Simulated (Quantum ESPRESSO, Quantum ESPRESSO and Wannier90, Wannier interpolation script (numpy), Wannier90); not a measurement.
**1T FeS2 monolayer: anisotropy of the anomalous Hall effect**

The moments of 1T FeS2 monolayer are set along different axes. Does the Hall vector follow them, and does its size change?

Calculated with Quantum ESPRESSO and Wannier90; PBE, plane waves, spinors with spin–orbit coupling; Wannier interpolation.

Most raw output is cut from this account.

### Step 1. The structure

The cell holds 3 atoms: 1 Fe and 2 S. Cell: a = 3.252 Å, b = 3.252 Å, c = 15.740 Å, α = 90.0°, β = 90.0°, γ = 120.0°. own sheet built from covalent radii, 13 A of vacuum; start for a relaxation. Vacuum lies along c.

 

### Step 2. Coarse relaxation

The built sheet is only a guess, so atoms and in-plane cell are relaxed first, cheaply: no spin–orbit coupling and a coarse mesh. The height of the cell is held.

Contents of relax.in:

```
&control
  calculation = 'vc-relax', prefix = 'w', outdir = './tmp', pseudo_dir = './pseudo', forc_conv_thr = 2e-03, etot_conv_thr = 1e-5, nstep = 45
/
&system
  ibrav = 0, nat = 3, ntyp = 2
  ecutwfc = 81
  occupations = 'smearing', smearing = 'fd', degauss = 0.003675
  nspin = 2
  starting_magnetization(1) = 0.375
/
&electrons
  conv_thr = 1e-09, mixing_beta = 0.4, electron_maxstep = 100
/
&ions
/
&cell
  cell_dofree = '2Dxy', press_conv_thr = 2.0
/
CELL_PARAMETERS angstrom
 3.2516400000 0.0000000000 0.0000000000
 -1.6258200000 2.8160030000 0.0000000000
 0.0000000000 0.0000000000 15.7400000000
ATOMIC_SPECIES
 Fe 1.0 Fe.upf
 S 1.0 S.upf
ATOMIC_POSITIONS crystal
 Fe 0.0000000000 0.0000000000 0.5000000000
 S 0.3333333300 0.6666666700 0.5868811900
 S 0.6666666700 0.3333333300 0.4131188100
K_POINTS automatic
 6 6 1 0 0 0
```

Run with:

```
$ OMP_NUM_THREADS=1 mpirun -n 4 pw.x -nk 4 -in relax.in > relax.out
```

Run time: 2.8 min. Hardware: 4 MPI ranks of Intel Xeon Platinum 8488C (Sapphire Rapids), shared host; 11 min of CPU time.

Over 10 geometries the lattice constant goes from 3.252 to 3.195 Å and the thickness between the outer atoms from 2.74 to 2.67 Å; the total force ends at 0.0046 eV/Å.

### Step 3. Relaxation

A finer mesh and a tighter force limit carry the relaxation on; a new start also renews the basis for the changed cell.

Contents of relax.in:

```
&control
  calculation = 'vc-relax', prefix = 'w', outdir = './tmp', pseudo_dir = './pseudo', forc_conv_thr = 4e-04, etot_conv_thr = 1e-5, nstep = 45
/
&system
  ibrav = 0, nat = 3, ntyp = 2
  ecutwfc = 81
  occupations = 'smearing', smearing = 'fd', degauss = 0.003675
  nspin = 2
  starting_magnetization(1) = 0.375
/
&electrons
  conv_thr = 1e-09, mixing_beta = 0.4, electron_maxstep = 100
/
&ions
/
&cell
  cell_dofree = '2Dxy', press_conv_thr = 0.5
/
CELL_PARAMETERS angstrom
 3.1945591847 0.0000000000 0.0000000000
 -1.5972795923 2.7665694078 0.0000000000
 0.0000000000 0.0000000000 15.7400000000
ATOMIC_SPECIES
 Fe 1.0 Fe.upf
 S 1.0 S.upf
ATOMIC_POSITIONS crystal
 Fe 0.0000000000 -0.0000000000 0.5000000000
 S 0.3333333333 0.6666666667 0.5847051009
 S 0.6666666667 0.3333333333 0.4152948991
K_POINTS automatic
 8 8 1 0 0 0
```

Wall time 2.6 min (4 MPI ranks); 10 min of CPU time.

Over 8 geometries the lattice constant goes from 3.195 to 3.187 Å and the thickness between the outer atoms from 2.67 to 2.67 Å; the total force ends at 0.0042 eV/Å.

### Step 4. The state with spin–orbit coupling, Quantum ESPRESSO

Without spin–orbit coupling the anomalous Hall conductivity of a collinear magnet vanishes, so the run uses two-component states. It also sets the energy scale for the windows of the Wannier step. With the coupling on, the direction of the moments lowers the symmetry and decides which components may be finite.

Starting order: parallel moments, majority spin along (0.00, 0.00, 1.00).

Contents of scf.in:

```
&control
  calculation = 'scf', prefix = 'w', outdir = './tmp', pseudo_dir = './pseudo'
/
&system
  ibrav = 0, nat = 3, ntyp = 2
  ecutwfc = 77
  occupations = 'smearing', smearing = 'fd', degauss = 0.003675
  nbnd = 39
  noncolin = .true., lspinorb = .true.
  starting_magnetization(1) = 0.375, angle1(1) = 0.0000, angle2(1) = 0.0000
/
&electrons
  conv_thr = 1e-09, mixing_beta = 0.4, mixing_mode = 'plain', electron_maxstep = 100
/
CELL_PARAMETERS angstrom
 3.18667566 0.00000000 0.00000000
 -1.59333783 2.75974207 0.00000000
 0.00000000 0.00000000 15.74000000
ATOMIC_SPECIES
 Fe 1.0 Fe.upf
 S 1.0 S.upf
ATOMIC_POSITIONS crystal
 Fe 0.00000000 -0.00000000 0.50000000
 S 0.33333333 0.66666667 0.58487405
 S 0.66666667 0.33333333 0.41512595
K_POINTS automatic
 8 8 1 0 0 0
```

Run with:

```
$ OMP_NUM_THREADS=1 mpirun -n 4 pw.x -nk 4 -in scf.in > scf.out
```

Run time: 66 s. Hardware: 4 MPI ranks; 4.4 min of CPU time.

This step gave:

```yaml
fermi_energy: -0.1683 eV
magnetization: 0, 0, 1.81 μB
absolute_magnetization: 1.88 μB
```

The run ends ferromagnetic, in the typed pattern.

### Step 5. Non-self-consistent run

This interface needs every point of a uniform mesh, without symmetry, and many empty states for the outer window.

Contents of nscf.in:

```
&control
  calculation = 'nscf', prefix = 'w', outdir = './tmp', pseudo_dir = './pseudo', verbosity = 'low'
/
&system
  ibrav = 0, nat = 3, ntyp = 2
  ecutwfc = 77
  occupations = 'smearing', smearing = 'fd', degauss = 0.003675
  nbnd = 102
  noncolin = .true., lspinorb = .true.
  starting_magnetization(1) = 0.375, angle1(1) = 0.0000, angle2(1) = 0.0000
  nosym = .true., noinv = .true.
/
&electrons
  conv_thr = 1e-09, mixing_beta = 0.4, mixing_mode = 'plain', electron_maxstep = 100, diago_full_acc = .true.
/
CELL_PARAMETERS angstrom
 3.18667566 0.00000000 0.00000000
 -1.59333783 2.75974207 0.00000000
 0.00000000 0.00000000 15.74000000
ATOMIC_SPECIES
 Fe 1.0 Fe.upf
 S 1.0 S.upf
ATOMIC_POSITIONS crystal
 Fe 0.00000000 -0.00000000 0.50000000
 S 0.33333333 0.66666667 0.58487405
 S 0.66666667 0.33333333 0.41512595
K_POINTS crystal
25
 0.0000000000 0.0000000000 0.0000000000 0.04000000
 0.0000000000 0.2000000000 0.0000000000 0.04000000
 0.0000000000 0.4000000000 0.0000000000 0.04000000
 ... (the rest of the uniform mesh)
```

Run with:

```
$ OMP_NUM_THREADS=1 mpirun -n 4 pw.x -nk 4 -in nscf.in > nscf.out
```

Elapsed: 5.1 min, on 4 MPI ranks; 20 min of CPU time.

### Step 6. Overlaps, projections and spin matrices

Overlaps between neighbouring points give spreads and the position operator; the spin matrices serve the spin current.

Contents of pw2wan.in:

```
&inputpp
  outdir = './tmp', prefix = 'w', seedname = 'w'
  write_mmn = .true., write_amn = .true., write_spn = .true., spn_formatted = .true.
/
```

Run with:

```
$ OMP_NUM_THREADS=1 mpirun -n 4 pw2wannier90.x -in pw2wan.in > pw2wannier90.out
```

Wall time 34 s (4 MPI ranks).

### Step 7. Wannier90

The subspace is chosen for smoothness across the zone with the frozen states kept; with no localisation steps the functions are the projections of the trial orbitals on that subspace.

Contents of w.win:

```
num_wann = 28
num_bands = 94
exclude_bands = 1-8
dis_win_max = 22.56
dis_froz_max = 2.83
dis_num_iter = 40
dis_conv_tol = 1e-7
dis_mix_ratio = 0.8
num_iter = 0
conv_tol = 1e-6
conv_window = 4
num_print_cycles = 50
guiding_centres = true
spinors = true
spn_formatted = true
write_u_matrices = true
begin projections
f=0.000000,-0.000000,0.500000:s;d
f=0.333333,0.666667,0.584874:s;p
f=0.666667,0.333333,0.415126:s;p
end projections
begin unit_cell_cart
ang
 3.18667566 0.00000000 0.00000000
 -1.59333783 2.75974207 0.00000000
 0.00000000 0.00000000 15.74000000
end unit_cell_cart
begin atoms_frac
Fe 0.00000000 -0.00000000 0.50000000
S 0.33333333 0.66666667 0.58487405
S 0.66666667 0.33333333 0.41512595
end atoms_frac
mp_grid = 5 5 1
begin kpoints
 0.0000000000 0.0000000000 0.0000000000
 0.0000000000 0.2000000000 0.0000000000
 0.0000000000 0.4000000000 0.0000000000
 ... (the rest of the uniform mesh)
end kpoints
```

Run with:

```
$ OMP_NUM_THREADS=1 mpirun -n 4 wannier90.x w > wannier90.out
```

Wannier90's subspace iteration was stopped at its cap, which is common practice; the check of the interpolation is the first test of the model.

Numbers from this step:

| Property | Result |
| --- | --- |
| gauge-invariant spread | 24.39 Å² |
| diagonal spread | 0.03897 Å² |
| off-diagonal spread | 9.146 Å² |
| total spread | 33.58 Å² |

Interpolated by postw90 (geninterp) along a path through the zone, the model misses the run's bands near the Fermi energy by 13 meV r.m.s. (58 meV at most).

### Step 8. Interpolation on dense meshes

Now the model is summed over the zone. Several meshes show the convergence; the finer ones use the symmetry of the state to skip equivalent points.

A script takes Wannier90's subspace and gauge as they are, with no iterations of its own, and reads the exact spin matrices. Pairs of states closer than 0.02 eV are damped in the spin and orbital sums (the key broadening serves the optics alone). Meshes are rounded to multiples of the Wannier mesh, and the results are averaged over the point group, which imposes its zeros and equalities. The cell holds 15.7 Å along the normal, vacuum included. Logs give S/cm of that cell; tables and results give the sheet's conductance, and components with a current or field along the normal have no meaning. The axis is that of the majority spin, which the programs print as a positive magnetization.

Contents of berry.in:

```
seed = w
model = wannier90
reduce_mesh = true
fermi_energy = -0.16828
temperature = 100
threads = 4
electrons = 20
moments = -0.000 -0.000 1.648  0.000 -0.000 0.032  0.000 -0.000 0.032
meshes = 60 60 1  125 125 1  190 190 1
outer_window = -15.4 22.56
frozen_window = -15.4 2.83
broadening = 0.1
plane = -0.5 -0.5 -0.0  1 0 0  0 1 0
plane_points = 61
node_window = 0.2
node_mesh = 14
```

Run with:

```
$ python berry.py berry.in
```

Elapsed: 7.5 s, on 4 threads; peak memory 0.19 GiB; 19 s of CPU time.

The model follows the run's bands within 1.5 eV of the Fermi energy to 13 meV r.m.s. and 58 meV at worst, inside the 50 and 400 meV that were set as limits.

On the meshes from coarse to fine the Hall conductance at 100 K reads -0.359, -0.361 and -0.359 e²/h. The last step changes it by under 1 %, so at the Fermi energy the sum has settled for this model.

On the meshes from coarse to fine the spin Hall component z:xy at 100 K reads 0.184, 0.185 and 0.184 (hbar/e) e²/h. The last step changes it by under 1 %, so at the Fermi energy the sum has settled for this model.

T = 100 K, mesh [190, 190, 1]. Anomalous Hall conductivity, xy against shift of the Fermi energy, zero at the neutral filling:

| shift of the Fermi energy (eV) | anomalous Hall conductivity, xy (e²/h) |
| --- | --- |
| -1.50 | 0.898 |
| -1.40 | 0.624 |
| -1.30 | 0.422 |
| -1.20 | 0.368 |
| -1.10 | 0.428 |
| -1.00 | 0.103 |
| -0.90 | -0.009 |
| -0.80 | -0.107 |
| -0.65 | 0.032 |
| -0.55 | 1.34 |
| -0.45 | 0.191 |
| -0.35 | -0.072 |
| -0.25 | -0.152 |
| -0.15 | -0.166 |
| -0.05 | -0.271 |
| 0.00 | -0.359 |
| 0.05 | -0.492 |
| 0.15 | -0.423 |
| 0.25 | 0.135 |
| 0.35 | -1.68 |
| 0.45 | -0.058 |
| 0.55 | 0.018 |
| 0.65 | 0.002 |
| 0.80 | 0.019 |
| 0.90 | 0.059 |
| 1.00 | 0.002 |
| 1.10 | 0.014 |
| 1.20 | 2.27 |
| 1.30 | 0.084 |
| 1.40 | -0.327 |
| 1.50 | -0.388 |

T = 100 K, mesh [190, 190, 1]. Spin Hall conductivity, z:xy against shift of the Fermi energy, zero at the neutral filling:

| shift of the Fermi energy (eV) | spin Hall conductivity, z:xy ((hbar/e) e²/h) |
| --- | --- |
| -1.50 | 0.387 |
| -1.40 | -0.06 |
| -1.35 | -0.106 |
| -1.25 | -0.069 |
| -1.20 | -0.041 |
| -1.10 | -0.009 |
| -1.00 | -0.022 |
| -0.95 | -0.018 |
| -0.85 | -0.02 |
| -0.75 | -0.042 |
| -0.70 | -0.059 |
| -0.60 | -0.201 |
| -0.55 | -0.51 |
| -0.45 | -0.121 |
| -0.35 | -0.028 |
| -0.30 | -0.013 |
| -0.20 | 0.022 |
| -0.10 | 0.095 |
| -0.05 | 0.13 |
| 0.00 | 0.184 |
| 0.05 | 0.269 |
| 0.10 | 0.356 |
| 0.20 | 0.089 |
| 0.30 | -0.456 |
| 0.35 | -0.795 |
| 0.45 | -0.019 |
| 0.55 | 0.001 |
| 0.60 | -0.009 |
| 0.70 | -0.011 |
| 0.75 | -0.012 |
| 0.85 | -0.057 |
| 0.95 | -0.012 |
| 1.00 | -0.008 |
| 1.10 | -0.014 |
| 1.20 | -0.128 |
| 1.25 | -0.021 |
| 1.35 | 0.001 |
| 1.40 | 0.021 |
| 1.50 | 0.049 |

### Step 9. SCF on spinors, Quantum ESPRESSO

The moments are set along another axis, and the chain is run anew.

Starting order: parallel moments, majority spin along (1.00, 0.00, 0.00).

Changes to scf.in since step 4:

```diff
@@ -9,3 +9,3 @@
   noncolin = .true., lspinorb = .true.
-  starting_magnetization(1) = 0.375, angle1(1) = 0.0000, angle2(1) = 0.0000
+  starting_magnetization(1) = 0.375, angle1(1) = 90.0000, angle2(1) = 0.0000
 /
```

Run with:

```
$ OMP_NUM_THREADS=1 mpirun -n 4 pw.x -nk 4 -in scf.in > scf.out
```

Wall time 2 min (4 MPI ranks).

Read from the output:

| Item | Value |
| --- | --- |
| Fermi energy | -0.1672 eV |
| magnetization | 1.81, 0, 0 μB |
| absolute magnetization | 1.88 μB |

The run ends ferromagnetic, in the typed pattern.

### Step 10. Wannier90

Wannier90 is run for this member, with no localisation steps.

w.win is that of step 7.

Run with:

```
$ OMP_NUM_THREADS=1 mpirun -n 4 wannier90.x w > wannier90.out
```

Wannier90's subspace iteration was stopped at its cap, which is common practice; the check of the interpolation is the first test of the model.

Read from the output:

| Quantity | Value |
| --- | --- |
| gauge-invariant spread | 24.40 Å² |
| diagonal spread | 0.03906 Å² |
| off-diagonal spread | 9.148 Å² |
| total spread | 33.59 Å² |

Interpolated by postw90 (geninterp) along a path through the zone, the model misses the run's bands near the Fermi energy by 15 meV r.m.s. (56 meV at most).

### Step 11. Berry-phase sums

The same sums are made on Wannier90's model.

Contents of berry.in:

```
seed = w
model = wannier90
reduce_mesh = true
fermi_energy = -0.16724
temperature = 100
threads = 4
electrons = 20
moments = 1.649 -0.000 0.000  0.033 0.000 -0.000  0.033 0.000 -0.000
meshes = 60 60 1  125 125 1  190 190 1
outer_window = -15.4 22.56
frozen_window = -15.4 2.83
broadening = 0.1
plane = -0.5 -0.5 -0.0  1 0 0  0 1 0
plane_points = 61
node_window = 0.2
node_mesh = 14
filled_bands = 20
```

Run with:

```
$ python berry.py berry.in
```

The job ended after 12 s (4 threads; peak memory 0.19 GiB).

The model follows the run's bands within 1.5 eV of the Fermi energy to 15 meV r.m.s. and 56 meV at worst, inside the 50 and 400 meV that were set as limits.

The flow of the hybrid Wannier centres of the lowest 20 bands gives Chern number 0; the Fermi energy cuts bands, so no quantised response follows.

The magnetic point group allows no Hall current in the plane, so the Hall and Nernst sums vanish at every filling.

### Step 12. The runs together

| run | Hall conductance, xy (e²/h) | miss along the path near the Fermi energy, r.m.s. (eV) |
| --- | --- | --- |
| spin along (0.00, 0.00, 1.00) | -0.359 | 0.0132 |
| spin along (1.00, 0.00, 0.00) | 0 | 0.0146 |

### Step 13. Summary of results

```json
{
  "Hall conductance, xy, spin along (0.00, 0.00, 1.00)": "-0.359 e²/h",
  "Hall conductance, xy, spin along (1.00, 0.00, 0.00)": "0 e²/h"
}
```

**Reading.** The sheet's Hall conductance is -0.359 e²/h with the spin along the normal and 0 e²/h with it in the plane, where the symmetry of this direction forbids it at every filling. The free energy is lowest for spin along (1.00, 0.00, 0.00), by 0.42 meV a cell; on these meshes that difference is a rough guide at best. Only the intrinsic part is computed; wherever there are carriers, scattering adds side-jump and skew parts of either sign. The typed magnetic state was kept; it was not shown to be the lowest, and a real sample may order otherwise.

[Logs and program files are shortened in this print: banners, set-up blocks, solver, clock and traceback lines can be left out without a mark of their own.]

[Logs are printed without paths, hosts, clocks, repeated set-up lines and the standing remarks that a program may print on its own settings, such as how far it seeks lower states.]

[Hosts, paths, dates, database ids (printed as entryN), source tags and the programs' standing remarks are cut or masked in the printed files.]

[Where a cell is said to come from a database of computed structures, the database is the Materials Project.]

[Lattice constants of own cells that a recipe calls measured were typed without a cited source.]

[This study's Quantum ESPRESSO runs used version 7.5.]
